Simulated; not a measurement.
**(MgO)1(LiF)2 [001] superlattice, started as rocksalt type: phonon inputs changed**

Aim: a phonon run on (MgO)1(LiF)2 [001] superlattice, started as rocksalt type at the usual settings, then tests of other inputs against it.

Program: an electronic-structure code. Level of theory: DFT PBE, scalar-relativistic, plane waves, PAW. Results are calculated unless marked as measured.

The structure was built from a prototype and need not be the compound's stable phase.

## Step 1: Set-up

The structure is tetragonal, space group I4/mmm (No. 139). Conventional cell: a = 2.933 Å, b = 2.933 Å, c = 12.460 Å, α = 90.00°, β = 90.00°, γ = 90.00°. Nearest to F lie 5 Li at 2.04 to 2.07 Å and 1 Mg at 2.13 Å. Li has 5 F at 2.04 to 2.07 Å and 1 O at 2.06 Å nearest. Nearest to Mg lie 4 O at 2.07 Å and 2 F at 2.13 Å. O has 2 Li at 2.06 Å and 4 Mg at 2.07 Å nearest. Farther neighbours and most contacts between anions are not listed.

## Step 2: Zone-centre response

The cell comes from relaxations at this level that are not shown. The zone centre is the only wavevector solved here; it holds the modes that light can see, as far as symmetry allows. The response to a homogeneous field gives the Born charges and the dielectric tensor, and its change with displacement the Raman tensors.

Contents of input.yaml:

```yaml
crystal:
  lattice:
    - [2.0738246248, 2.0738246248, 0.0]
    - [-2.0738246248, 2.0738246248, 0.0]
    - [2.0738246248, 0.0, 6.2298209184]
  atoms:
    - { symbol: F, position: [0.8293572495, 0.1706427505, 0.341285501] }
    - { symbol: F, position: [0.1706427505, 0.8293572495, 0.658714499] }
    - { symbol: Li, position: [0.3342811519, 0.6657188481, 0.3314376963] }
    - { symbol: Li, position: [0.6657188481, 0.3342811519, 0.6685623037] }
    - { symbol: Mg, position: [0.0, 0.0, 0.0] }
    - { symbol: O, position: [0.5, 0.5, 0.0] }
kpoints:
  mp_grid: { grid: [8, 8, 8] }
hamiltonian:
  xc: pbe
scf:
  occupations: { method: fixed }
output:
  eigenvalues: true
phonons:
  method: dfpt
  dielectric: true
  rigid_motions: translations
  raman: true
```

The run is started by

```sh
$ dft run input.yaml --threads 8 --pin off --max-ram 14336MiB --backend cpu --events-out ev --progress --plain --runs-dir out
```

Numbers of over 12 decimals in the logs are rounded to 6 here.

The log of the run:

```text
Warning: crystal.symmetry: narrowed to the stabiliser of the run's FFT grids — unitary ops 16 → 4. A phonons.method: dfpt run fills in the rows of the dynamical matrix that it does not solve by its symmetry operations, which is exact only for operations that map its FFT grids onto themselves: filled in by any other, the frequencies could depend on the order in which like atoms are typed, or, by more than the grids' own error, on where the crystal sits among the grids' points. Excluded: 12 operations. The run can therefore solve more perturbations, solve them on more k-points, or both, and cost more. [rest of the remark cut]
Engine: dft, aarch64-unknown-linux-gnu
Pseudopotentials: kind: paw
Pseudopotential: F, paw, valence charge 7, recommended cutoff 420 eV (normal), F.paw
Pseudopotential: Li, paw, valence charge 3, recommended cutoff 420 eV (normal), Li.paw
Pseudopotential: Mg, paw, valence charge 10, recommended cutoff 420 eV (normal), Mg.paw
Pseudopotential: O, paw, valence charge 6, recommended cutoff 420 eV (normal), O.paw
Functional definition: PBE
  parameter kappa = 0.804
  parameter beta = 0.066725
  exchange = pbe_x(kappa = kappa, mu = beta*pi^2/3)
  correlation = pbe_c(beta = beta)
Crystal: 6 atoms, lattice volume = 53.586 Å³
Basis set: ecut = 420 eV, 1025 PW (Γ), exchange–correlation on 40×40×90 points (8 copies of the dense FFT grid, shifted against one another)
Bands: 24, of which v1, the nominal top of the filled ones, is band 18 counted from 1 (17 counted from 0)
Symmetry: 16 space group operations
k-points: 260 of 512 (irreducible under 1 space group operation, time reversal used)
Non-local potential: F, projectors of the file, l = 0: 2, l = 1: 2, l = 2: 1
Non-local potential: Li, projectors of the file, l = 0: 3, l = 1: 2, l = 2: 1
Non-local potential: Mg, projectors of the file, l = 0: 3, l = 1: 2, l = 2: 1
Non-local potential: O, projectors of the file, l = 0: 2, l = 1: 2, l = 2: 1
PAW form: soft (Blöchl's): semilocal exchange-correlation on the pseudo side does not see the compensation charge
PAW one-centre angular grid: F, 110 points (default); XC on 64 Gauss nodes
PAW one-centre angular grid: Li, 110 points (default); XC on 64 Gauss nodes
PAW one-centre angular grid: Mg, 110 points (default); XC on 64 Gauss nodes
PAW one-centre angular grid: O, 110 points (default); XC on 64 Gauss nodes
Initial density: superposition of atomic densities (neutral atoms: chi_scale 0, normalization atom), corrected by the library's trained network
Initial wavefunctions: pseudopotential atomic-orbital guess
Functional: x = pbe(κ = 0.804, μ = 0.219515), c = pbe(β = 0.066725)
SCF iter   1: F=—  HF=-4526.273554 eV  |F-HF|=—  |Δ(HF+E_count)|=         —  Δρ=1.93e-3  dr2=3.11e-3  ethr=1.77e-3  ⟨swp⟩=4.9  Hψ=24991  notcnv=0  defer=988
preconditioner: auto → none  [insulator: Δε(μ)=5.402 eV  Ē_g=18.269 eV  n_scr=12 (ndim 8)  ℏωp=24.9 eV  f_vac=0.000  ε∞_Penn≈2.9]
SCF iter   2: F=—  HF=-4526.272450 eV  |F-HF|=—  |Δ(HF+E_count)|=   1.10e-3  Δρ=1.87e-3  dr2=1.17e-3  ethr=8.65e-6  ⟨swp⟩=2.2  Hψ=12032  notcnv=0  defer=1040
SCF iter   3: F=—  HF=-4526.272214 eV  |F-HF|=—  |Δ(HF+E_count)|=   2.36e-4  Δρ=4.20e-4  dr2=5.62e-5  ethr=3.24e-6  ⟨swp⟩=2.0  Hψ=8999  notcnv=0  defer=1040
SCF iter   4: F=—  HF=-4526.272267 eV  |F-HF|=—  |Δ(HF+E_count)|=   5.32e-5  Δρ=1.30e-4  dr2=2.91e-6  ethr=1.56e-7  ⟨swp⟩=2.0  Hψ=8646  notcnv=0  defer=951
SCF iter   5: F=—  HF=-4526.272274 eV  |F-HF|=—  |Δ(HF+E_count)|=   6.65e-6  Δρ=2.92e-5  dr2=1.43e-7  ethr=8.08e-9  ⟨swp⟩=2.0  Hψ=8664  notcnv=0  defer=364
SCF iter   6: F=—  HF=-4526.272274 eV  |F-HF|=—  |Δ(HF+E_count)|=   4.23e-7  Δρ=1.05e-5  dr2=3.48e-8  ethr=3.97e-10  ⟨swp⟩=2.0  Hψ=8999  notcnv=0  defer=365
SCF iter   7: F=—  HF=-4526.272274 eV  |F-HF|=—  |Δ(HF+E_count)|=   3.05e-9  Δρ=2.85e-6  dr2=1.65e-9  ethr=9.66e-11  ⟨swp⟩=2.0  Hψ=8981  notcnv=0  defer=365
SCF iter   8: F=-4526.272274 eV  HF=-4526.272274 eV  |F-HF|=1.46e-10  |Δ(HF+E_count)|=   2.86e-9  Δρ=5.58e-7  dr2=5.00e-11  ethr=1.00e-12  ⟨swp⟩=10.2  Hψ=41170  notcnv=0
SCF 1 converged in 8 iterations: F = -4526.272274 eV  dr2 = 5.00e-11
  greatest PAW one-centre occupation: 1.000 electrons in one spin orbital (limit 2), on the Mg atom at site 4 (counted from 0), in its partial waves of l = 0
NSCF: frozen V_eff on 3 k-points
DFPT response loops at Γ: preconditioner auto → none (the input reference at scf.mixing.eps_inf says where Resta's filter doesn't serve); β = 0.50; Broyden in place of MSR1
── the response to a field inside a basis, on 8×8×8 k-points: an SCF that follows is theirs, and a resumed run solves both again ──
Bands: 19, of which v1, the nominal top of the filled ones, is band 18 counted from 1 (17 counted from 0)
k-points: 144 of 512 (irreducible under 4 space group operations)
Initial density: handed on by an earlier stage of this run
Initial wavefunctions: pseudopotential atomic-orbital guess (no wavefunctions were taken with the density)
Eigensolver: Dense (144 Hₖ)
SCF iter   1: F=—  HF=-4526.267759 eV  |F-HF|=—  |Δ(HF+E_count)|=         —  Δρ=5.60e-4  dr2=3.18e-5  ethr=1.00e-1
preconditioner: auto → none  [insulator: Δε(μ)=5.845 eV  Ē_g=15.430 eV  n_scr=12 (ndim 8)  ℏωp=24.9 eV  f_vac=0.000  ε∞_Penn≈3.6]
SCF iter   2: F=—  HF=-4526.267756 eV  |F-HF|=—  |Δ(HF+E_count)|=   3.31e-6  Δρ=2.10e-4  dr2=1.05e-5  ethr=8.84e-8
SCF iter   3: F=—  HF=-4526.267756 eV  |F-HF|=—  |Δ(HF+E_count)|=   7.77e-8  Δρ=1.17e-4  dr2=1.29e-6  ethr=2.91e-8
SCF iter   4: F=—  HF=-4526.267756 eV  |F-HF|=—  |Δ(HF+E_count)|=   2.00e-7  Δρ=9.36e-6  dr2=2.70e-8  ethr=3.58e-9
SCF iter   5: F=—  HF=-4526.267756 eV  |F-HF|=—  |Δ(HF+E_count)|=  3.13e-10  Δρ=4.35e-6  dr2=5.30e-9  ethr=7.51e-11
SCF iter   6: F=—  HF=-4526.267756 eV  |F-HF|=—  |Δ(HF+E_count)|=   1.91e-9  Δρ=1.59e-6  dr2=6.69e-10  ethr=1.47e-11
SCF iter   7: F=-4526.267756 eV  HF=-4526.267756 eV  |F-HF|=1.00e-11  |Δ(HF+E_count)|=  3.50e-10  Δρ=3.06e-7  dr2=2.43e-11  ethr=1.86e-12
SCF 1 converged in 7 iterations: F = -4526.267756 eV  dr2 = 2.43e-11
DFPT response loops at Γ: mixed as the last ones told, above
DFPT response loops at Γ: mixed as the last ones told, above
SCF converged after 8 iterations
Free energy (F): -4526.272274 eV
Harris-Foulkes:  -4526.272274 eV  (|F-HF|=1.46e-10)
Internal energy: -4526.272274 eV  (E = F + TS)
E sigma→0 (E₀):  -4526.272274 eV
Fermi energy:    4.696680 eV
--- Per-component energies (eV) ---
  E_band       = -555.912713
  E_kinetic    = 715.242424
  E_local      = -3140.037262  (includes V_loc(G=0)·N_el)
  E_nonlocal   = 223.387514
  E_hartree    = 1118.007587
  E_xc         = -288.355590
  E_vxc        = -369.702437  (∫ρ·V_xc dr)
  E_paw        = -893.632350  (= ΣΔE_a)
  E_vpaw       = -220.824890  (= ΣTr[D̂ρ^β])
  E_aug_tail   = 0.006805  (compensation charges beyond the density's cutoff)
  E_ewald      = -2260.891403
  E_smearing   = -0.000000  (= −TS)
  E_closure    = -0.000000  (closes the sum)
  Σ components = -4526.272274   (vs F -4526.272274, Δ=0.00e0)
--- Band table (eV; the first three rows and the last of 260) ---
  k-point 0: bands = [... 14 lower, 1.7093, 3.7430, 4.6967, 4.6967, 10.1867, 14.1219, 15.0563, 16.2965, ... 2 higher]
  k-point 1: bands = [... 14 lower, 1.7138, 3.7184, 4.6956, 4.6956, 10.2751, 13.7106, 15.4533, 16.2604, ... 2 higher]
  k-point 2: bands = [... 14 lower, 1.7245, 3.6577, 4.6931, 4.6931, 10.5255, 13.0511, 16.0799, 16.1811, ... 2 higher]
  k-point 259: bands = [... 14 lower, 0.9775, 2.5913, 2.7139, 4.3072, 15.3475, 15.4191, 15.4780, 16.6226, ... 2 higher]
--- Phonons (Γ-DFPT): 12 representative perturbations + reference, on 260 of 512 k-points (Σ response iterations 42) ---
  ASR residual: 6.472e-3 → 0.000e0 eV/Å²; symmetrization residual: 1.962e-6 eV/Å²
  The last average, over the group as it would stand without the narrowing to the FFT grids, took up to 1.676e-5 eV/Å² of the zone centre's force constants
  ASR residual per site (eV/Å²): 1.69e-3 1.69e-3 1.93e-3 1.93e-3 6.47e-3 6.60e-4
  Γ frequencies (cm⁻¹): 0.00 0.00 0.00 207.11 207.11 217.51 217.51 261.38 261.38 273.21 273.21 278.82 309.04 336.55 449.09 449.09 501.06 504.05
  ε∞ (high-frequency dielectric tensor):
        2.470872     0.000000     0.000000
        0.000000     2.470872     0.000000
        0.000000     0.000000     2.368169
  ε⁰ (static dielectric tensor: ions relaxed, cell fixed):
       11.926141    -0.000000    -0.000000
       -0.000000    11.926141    -0.000000
       -0.000000    -0.000000    10.732560
  ε⁰ − ε∞ (ionic part):
        9.455270    -0.000000    -0.000000
       -0.000000     9.455270    -0.000000
       -0.000000    -0.000000     8.364391
  softest optical mode at Γ: 207.11 cm⁻¹; the repairs (sum rule, projections) moved no ω² at Γ by more than (9.42 cm⁻¹)²
  Born effective charges Z* (e; rows j = field, columns β = displacement):
    site 0:
        -1.07700   -0.00000    0.00000
         0.00000   -1.07700    0.00000
         0.00000   -0.00000   -1.28120
    site 1:
        -1.07700    0.00000   -0.00000
         0.00000   -1.07700    0.00000
        -0.00000   -0.00000   -1.28120
    site 2:
         1.04156    0.00000    0.00000
         0.00000    1.04156    0.00000
         0.00000   -0.00000    1.13671
    site 3:
         1.04156    0.00000   -0.00000
         0.00000    1.04156    0.00000
        -0.00000    0.00000    1.13671
    site 4:
         2.01923    0.00000    0.00000
         0.00000    2.01923    0.00000
         0.00000   -0.00000    1.65662
    site 5:
        -1.94836   -0.00000    0.00000
        -0.00000   -1.94836    0.00000
         0.00000   -0.00000   -1.36765
  Z* charge neutrality: 1.890e-3 e pre-enforcement
  solved inside a basis spanned on kpoints, on 8×8×8 k-points: ε∞ is read to err by 5.7e-3, Z* by 1.1e-2 e (field_mesh: kpoints solves on kpoints); Z* is corrected for what the basis lacks
  Raman tensors (in the event stream and the table raman_tensors.tsv): an entry may err by 3.1e-2 Å², one of the second-order susceptibility by 1.7e-20 pm/V (basis, points and sum rule); their sum over the sites missed zero by 2.776e-17 Å² ahead of its enforcement
  optical modes at Γ without the LO–TO term, one row a degenerate level:
      ω (cm⁻¹)  modes    IR ((D/Å)²/amu)  static Raman (Å⁴/amu)  depolarisation
        207.11      2             9.1615                 0.0000               —
        217.51      2             0.0000                 0.0639           0.750
        261.38      2            11.8620                 0.0000               —
        273.21      2             0.0000                 0.0305           0.750
        278.82      1            12.9695                 0.0000               —
        309.04      1             0.0000                 1.6852           0.009
        336.55      1             4.9026                 0.0000               —
        449.09      2            17.7248                 0.0000               —
        501.06      1             0.0075                 0.0000               —
        504.05      1             0.0000                 0.3408           0.104
  optical modes at Γ + LO–TO along q̂ = [1.0000, 0.0000, 0.0000]:
      ω (cm⁻¹)  modes    IR ((D/Å)²/amu)  static Raman (Å⁴/amu)  depolarisation
        207.11      1             4.5808                 0.0000               —
        217.51      2             0.0000                 0.0639           0.750
        228.55      1             0.0508                 0.0000               —
        261.38      1             5.9310                 0.0000               —
        273.21      2             0.0000                 0.0305           0.750
        278.82      1            12.9695                 0.0000               —
        309.04      1             0.0000                 1.6852           0.009
        336.55      1             4.9026                 0.0000               —
        347.61      1             0.9045                 0.0000               —
        449.09      1             8.8624                 0.0000               —
        501.06      1             0.0075                 0.0000               —
        504.05      1             0.0000                 0.3408           0.104
        672.24      1            18.4188                 0.0000               —
  optical modes at Γ + LO–TO along q̂ = [0.0000, 1.0000, 0.0000]:
      ω (cm⁻¹)  modes    IR ((D/Å)²/amu)  static Raman (Å⁴/amu)  depolarisation
        207.11      1             4.5808                 0.0000               —
        217.51      2             0.0000                 0.0639           0.750
        228.55      1             0.0508                 0.0000               —
        261.38      1             5.9310                 0.0000               —
        273.21      2             0.0000                 0.0305           0.750
        278.82      1            12.9695                 0.0000               —
        309.04      1             0.0000                 1.6852           0.009
        336.55      1             4.9026                 0.0000               —
        347.61      1             0.9045                 0.0000               —
        449.09      1             8.8624                 0.0000               —
        501.06      1             0.0075                 0.0000               —
        504.05      1             0.0000                 0.3408           0.104
        672.24      1            18.4188                 0.0000               —
  optical modes at Γ + LO–TO along q̂ = [0.0000, 0.0000, 1.0000]:
      ω (cm⁻¹)  modes    IR ((D/Å)²/amu)  static Raman (Å⁴/amu)  depolarisation
        207.11      2             9.1615                 0.0000               —
        217.51      2             0.0000                 0.0639           0.750
        261.38      2            11.8620                 0.0000               —
        273.21      2             0.0000                 0.0305           0.750
        309.04      1             0.0000                 1.6852           0.009
        320.37      1             0.0550                 0.0000               —
        449.09      2            17.7248                 0.0000               —
        500.92      1             0.0102                 0.0000               —
        504.05      1             0.0000                 0.3408           0.104
        623.72      1            17.8144                 0.0000               —
```

Elapsed: 3.3 min, on 8 threads of Arm Neoverse V2, shared host; peak memory 2.4 GiB; 25 min of CPU time.

Numbers from this step:

```yaml
gap_on_the_k_mesh: 5.490 eV
volume_per_atom: 8.931 Å³
sum_rule_residual_before_enforcement: 0.006472 eV/Å²
miss_of_the_charge_sum_rule: 0.001890 e
estimated_error_of_the_dielectric_tensor: 0.005738
estimated_error_of_the_born_charges: 0.01112 e
point_group: 4/mmm
highest_optical_mode_at_the_zone_centre_no_lo_to_term: 504.1 cm⁻¹
lowest_optical_zone_centre_mode: 207.1 cm⁻¹
mean_high_frequency_dielectric_constant: 2.437
largest_born_charge_third_of_the_trace: 1.898 e
mean_static_dielectric_constant: 11.53
top_of_the_zone_centre_spectrum_with_the_field: 672.2 cm⁻¹
```

Without the LO-TO term. Patterns of degenerate modes are one choice out of their space. Modes at Γ, with each element's share of the kinetic energy:

| mode | frequency (cm⁻¹) | symmetry | F % | Li % | Mg % | O % |
| --- | --- | --- | --- | --- | --- | --- |
| 1 | 0.0 | acoustic | 41 | 15 | 26 | 17 |
| 2 | 0.0 | acoustic | 41 | 15 | 26 | 17 |
| 3 | 0.0 | acoustic | 41 | 15 | 26 | 17 |
| 4 | 207.1 | Eu | 57 | 4 | 29 | 10 |
| 5 | 207.1 | Eu | 57 | 4 | 29 | 10 |
| 6 | 217.5 | Eg | 99 | 1 | 0 | 0 |
| 7 | 217.5 | Eg | 99 | 1 | 0 | 0 |
| 8 | 261.4 | Eu | 1 | 81 | 13 | 5 |
| 9 | 261.4 | Eu | 1 | 81 | 13 | 5 |
| 10 | 273.2 | Eg | 1 | 99 | 0 | 0 |
| 11 | 273.2 | Eg | 1 | 99 | 0 | 0 |
| 12 | 278.8 | A2u | 47 | 15 | 38 | 0 |
| 13 | 309.0 | A1g | 73 | 27 | 0 | 0 |
| 14 | 336.6 | A2u | 4 | 50 | 8 | 37 |
| 15 | 449.1 | Eu | 0 | 0 | 32 | 68 |
| 16 | 449.1 | Eu | 0 | 0 | 32 | 68 |
| 17 | 501.1 | A2u | 8 | 19 | 27 | 45 |
| 18 | 504.1 | A1g | 27 | 73 | 0 | 0 |

Displacements in mode 5 (207.1 cm⁻¹), the largest set to 1:
```
F1  -1.00  0.08  0.00
F2  -1.00  0.08  0.00
Li3  0.44 -0.04  0.00
Li4  0.44 -0.04  0.00
Mg5  0.89 -0.07  0.00
O6   0.64 -0.05  0.00
```

Displacements in mode 12 (278.8 cm⁻¹), the largest set to 1:
```
F1   0.00  0.00 -0.89
F2   0.00  0.00 -0.89
Li3  0.00  0.00  0.84
Li4  0.00  0.00  0.84
Mg5  0.00  0.00  1.00
O6   0.00  0.00 -0.13
```

Before it was imposed, the acoustic sum rule was missed by 0.0065 eV/Å² and the charge sum rule by 0.0019 e. Small misses are needed for a sound result but don't prove that mesh and cutoff are converged. The lowest optical mode is real, 207 cm⁻¹.

[end of part 1 of 2]

[Logs are printed without paths, hosts, clocks, repeated set-up lines and the standing remarks that a program may print on its own settings, such as how far it seeks lower states.]

[Hosts, paths, dates, database ids (printed as entryN), source tags and the programs' standing remarks are cut or masked in the printed files.]
